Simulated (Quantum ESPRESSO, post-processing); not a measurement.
# 1T-BiTeI, 1 layer: a series in biaxial strain, part 10 of 10

What law, if any, do the results for 1T-BiTeI, 1 layer follow against biaxial strain?

Quantum ESPRESSO 7.5; plane-wave DFT, PBE, GBRV ultrasoft pseudopotentials.

So far. Step 15 (Relaxation with pw.x, 4 %): The relaxation lowers the energy by 11 meV an atom.

### 16. SCF with pw.x, 4 %

m8.scf.in reads:

```
&control
  prefix = 'm8.scf'
  outdir = './out'
  pseudo_dir = './pseudo'
  calculation = 'scf'
  tprnfor = .true.
  tefield = .true.
  dipfield = .true.
/
&system
  ibrav = 0
  nat = 3
  ntyp = 3
  ecutwfc = 40
  ecutrho = 200
  occupations = 'smearing'
  smearing = 'fd'
  degauss = 0.002
  edir = 3
  emaxpos = 0.97
  eopreg = 0.04
  eamp = 0.0
  nbnd = 18
/
&electrons
  conv_thr = 1e-09
  mixing_beta = 0.4
  electron_maxstep = 120
  mixing_mode = 'plain'
/
ATOMIC_SPECIES
  I   126.9045  i_pbe_v1.uspp.F.UPF
  Bi  208.9804  bi_pbe_v1.uspp.F.UPF
  Te  127.6000  te_pbe_v1.uspp.F.UPF
CELL_PARAMETERS angstrom
  4.59741954672000 0.00000000000000 0.00000000000000
  -2.29870977336000 3.98148211968000 0.00000000000000
  0.00000000000000 0.00000000000000 18.22564813900000
ATOMIC_POSITIONS crystal
  I   0.666666666700 0.333333333300 0.399124044200
  Bi  0.000000000000 0.000000000000 0.507996829100
  Te  0.333333333300 0.666666666700 0.596842689700
K_POINTS automatic
  12 12 1 0 0 0
```

Launch:

```
$ OMP_NUM_THREADS=1 mpirun -n 8 pw.x -nk 8 -in m8.scf.in > m8.scf.out
```

What it wrote:

```text
[banner, memory and clock lines left out]
Program PWSCF v.7.5 starts
[...]
number of electrons       =        28.00
     number of Kohn-Sham states=           18
     kinetic-energy cutoff     =      40.0000  Ry
     charge density cutoff     =     200.0000  Ry
[...]
number of k points=    74  Fermi-Dirac smearing, width (Ry)=  0.0020
[...]
Dense  grid:   107573 G-vectors     FFT dimensions: (  40,  40, 160)
[...]
negative rho (up, down):  4.827E-02 0.000E+00
[...]
Starting wfcs are   17 randomized atomic wfcs +    1 random wfcs
[...]
negative rho (up, down):  4.591E-02 0.000E+00
[...]
estimated scf accuracy    <       0.48923769 Ry
[...]
negative rho (up, down):  4.630E-02 0.000E+00
[...]
estimated scf accuracy    <       2.17889990 Ry
[...]
negative rho (up, down):  4.628E-02 0.000E+00
[...]
estimated scf accuracy    <       0.14529105 Ry
[...]
negative rho (up, down):  4.625E-02 0.000E+00
[...]
estimated scf accuracy    <       0.01143130 Ry
[...]
negative rho (up, down):  4.650E-02 0.000E+00
[...]
estimated scf accuracy    <       0.00109109 Ry
[...]
negative rho (up, down):  4.651E-02 0.000E+00
[...]
estimated scf accuracy    <       0.00067700 Ry
[...]
negative rho (up, down):  4.653E-02 0.000E+00
[...]
estimated scf accuracy    <       0.00002720 Ry
[...]
negative rho (up, down):  4.652E-02 0.000E+00
[...]
estimated scf accuracy    <       0.00000307 Ry
[...]
negative rho (up, down):  4.651E-02 0.000E+00
[...]
estimated scf accuracy    <       0.00000077 Ry
[...]
negative rho (up, down):  4.651E-02 0.000E+00
[...]
estimated scf accuracy    <       0.00000017 Ry
[...]
negative rho (up, down):  4.651E-02 0.000E+00
[...]
estimated scf accuracy    <       0.00000003 Ry
[...]
negative rho (up, down):  4.651E-02 0.000E+00
[...]
Total length         33.0638 bohr
[...]
estimated scf accuracy    <          2.7E-09 Ry
[...]
negative rho (up, down):  4.651E-02 0.000E+00
[...]
Computed dipole along edir(3) :
        Dipole                0.0599 Ry au,          0.1522 Debye
        Dipole field          0.0003 Ry au,
        Potential amp.       -0.0221 Ry
        Total length         33.0638 bohr
[...]
the Fermi energy is    -1.6107 ev
!    total energy              =    -277.50049216 Ry
     estimated scf accuracy    <          7.6E-10 Ry
     smearing contrib. (-TS)   =      -0.00000000 Ry
     internal energy E=F+TS    =    -277.50049216 Ry
[...]
one-electron contribution =    -542.46513714 Ry
     hartree contribution      =     277.01527485 Ry
     xc contribution           =    -127.32667235 Ry
     ewald contribution        =     115.27602248 Ry
     electric field correction =       0.00002000 Ry
     convergence has been achieved in  13 iterations
     negative rho (up, down):  4.651E-02 0.000E+00
[...]
Total force =     0.000387     Total SCF correction =     0.000114
[...]
```

It took 40 s on 8 MPI ranks of Arm Neoverse V2, shared host; peak memory 1.3 GiB; 5.3 min of CPU time.

Numbers from this step:

- free energy: -3775.5865 eV
- Fermi energy: -1.611 eV
- dipole along the normal: 0.03169 e·Å
- valence top, on the run's zero: -2.235 eV
- conduction bottom, on the run's zero: -0.9658 eV
- gap by band count: 1.269 eV

### 17. Self-consistent run, 4 %

Level of this step: plane-wave DFT, PBE, PseudoDojo fully relativistic norm-conserving pseudopotentials (Quantum ESPRESSO 7.5).

m8.soc.in reads:

```
&control
  prefix = 'm8.soc'
  outdir = './out'
  pseudo_dir = './pseudo'
  calculation = 'scf'
  tprnfor = .true.
/
&system
  ibrav = 0
  nat = 3
  ntyp = 3
  ecutwfc = 68
  ecutrho = 272
  occupations = 'smearing'
  smearing = 'fd'
  degauss = 0.002
  noncolin = .true.
  lspinorb = .true.
  nbnd = 44
/
&electrons
  conv_thr = 1e-07
  mixing_beta = 0.4
  electron_maxstep = 120
  mixing_mode = 'plain'
/
ATOMIC_SPECIES
  I   126.9045  I.dojo-fr-pbe-0.4-standard.upf
  Bi  208.9804  Bi.dojo-fr-pbe-0.4-standard.upf
  Te  127.6000  Te.dojo-fr-pbe-0.4-standard.upf
CELL_PARAMETERS angstrom
  4.59741954672000 0.00000000000000 0.00000000000000
  -2.29870977336000 3.98148211968000 0.00000000000000
  0.00000000000000 0.00000000000000 18.22564813900000
ATOMIC_POSITIONS crystal
  I   0.666666666700 0.333333333300 0.399124044200
  Bi  0.000000000000 0.000000000000 0.507996829100
  Te  0.333333333300 0.666666666700 0.596842689700
K_POINTS automatic
  6 6 1 0 0 0
```

Launch:

```
$ OMP_NUM_THREADS=1 mpirun -n 8 pw.x -nk 2 -in m8.soc.in > m8.soc.out
```

What it wrote:

```text
[banner, memory and clock lines left out]
Program PWSCF v.7.5 starts
[...]
Message from routine setup:
[...]
number of electrons       =        38.00
     number of Kohn-Sham states=           44
     kinetic-energy cutoff     =      68.0000  Ry
     charge density cutoff     =     272.0000  Ry
[...]
number of k points=     7  Fermi-Dirac smearing, width (Ry)=  0.0020
[...]
Dense  grid:   170665 G-vectors     FFT dimensions: (  45,  45, 192)
[...]
negative rho (up, down):  5.529E-05 0.000E+00
     Starting wfcs are   44 randomized atomic wfcs
[...]
negative rho (up, down):  2.831E-05 0.000E+00
[...]
estimated scf accuracy    <       0.06810108 Ry
[...]
negative rho (up, down):  1.876E-05 0.000E+00
[...]
estimated scf accuracy    <       0.01815089 Ry
[...]
negative rho (up, down):  1.174E-05 0.000E+00
[...]
estimated scf accuracy    <       0.00471127 Ry
[...]
negative rho (up, down):  4.046E-06 0.000E+00
[...]
estimated scf accuracy    <       0.00721526 Ry
[...]
negative rho (up, down):  3.073E-07 0.000E+00
[...]
estimated scf accuracy    <       0.00016724 Ry
[...]
negative rho (up, down):  1.648E-08 0.000E+00
[...]
estimated scf accuracy    <       0.00002527 Ry
[...]
estimated scf accuracy    <       0.00000163 Ry
[...]
estimated scf accuracy    <       0.00000122 Ry
[...]
the Fermi energy is    -1.4625 ev
!    total energy              =    -399.37500932 Ry
     estimated scf accuracy    <       0.00000004 Ry
     smearing contrib. (-TS)   =      -0.00000013 Ry
     internal energy E=F+TS    =    -399.37500918 Ry
[...]
one-electron contribution =   -1029.76641934 Ry
     hartree contribution      =     518.83957897 Ry
     xc contribution           =    -100.12886570 Ry
     ewald contribution        =     211.68069689 Ry
     convergence has been achieved in   9 iterations
[...]
Total force =     0.006591     Total SCF correction =     0.000365
[...]
```

The job ended after 35 s (8 MPI ranks; peak memory 1.4 GiB; 4.6 min of CPU time).

Read from the output:

```
free energy                          : -5433.7738 eV
Fermi energy                         : -1.462 eV
valence top, on the run's zero       : -1.761 eV
conduction bottom, on the run's zero : -1.194 eV
gap by band count                    : 0.5666 eV
```

### 18. The series side by side

The series in one table, energies over the lowest:

```
biaxial strain  energy (eV)  gap along the path (eV)  upper vacuum level over the valence top of the mesh (eV)  lower vacuum level over that top (eV)  gap with spin-orbit coupling (eV)
          -4 %       0.0631                    1.812                                                     5.372                                  5.834                              0.733
          -3 %       0.0347                    1.736                                                     5.446                                  5.888                             0.7122
          -2 %       0.0151                    1.664                                                      5.52                                  5.939                              0.692
          -1 %       0.0037                    1.596                                                      5.59                                  5.989                             0.6705
           0 %       0.0000                    1.528                                                     5.656                                  6.038                             0.6413
           1 %       0.0035                    1.463                                                     5.719                                  6.083                             0.6111
           2 %       0.0139                    1.399                                                     5.777                                  6.123                             0.5789
           3 %       0.0308                    1.334                                                     5.829                                  6.159                              0.544
           4 %       0.0538                    1.267                                                     5.876                                  6.189                             0.5062
```

### 19. By hand

A parabola through the energies within ±2 % has E = 36.28 eV × ε² -0.027 eV × ε; for the curvature, over A = 16.924 Å² this is 36.28 × 1/16.924 × 16.02 = 34 N/m.

### 20. Outcome

| Property | Result |
| --- | --- |
| C11 + C12 | 34 N/m |
| gap along the path, at -4 % and at 4 % | 1.81, 1.27 eV |
| upper vacuum level over the valence top of the mesh, at -4 % and at 4 % | 5.37, 5.88 eV |
| lower vacuum level over that top, at -4 % and at 4 % | 5.83, 6.19 eV |
| gap with spin-orbit coupling, at -4 % and at 4 % | 0.73, 0.51 eV |

The series holds 9 members; C11 + C12: 34 N/m (PBE, GBRV ultrasoft). The energy is lowest near zero strain. From -4 % to 4 % the gap along the path falls from 1.81 to 1.27 eV. From -4 % to 4 % the upper vacuum level over the valence top of the mesh rises from 5.37 to 5.88 eV. From -4 % to 4 % the lower vacuum level over that top rises from 5.83 to 6.19 eV. From -4 % to 4 % the gap with spin-orbit coupling falls from 0.73 to 0.51 eV. Semilocal gaps are too small; the 1×1 cell can't ripple over many cells under compression as a free sheet would.

[Logs are printed without paths, hosts, clocks, repeated set-up lines and the standing remarks that a program may print on its own settings, such as how far it seeks lower states.]

[Hosts, paths, dates, database ids (printed as entryN), source tags and the programs' standing remarks are cut or masked in the printed files.]

[Maps of the electrostatic potential energy from the unnamed code leave out the sawtooth potential of an applied field or a dipole correction, so their vacuum need not be flat; planar profiles and work functions include it.]
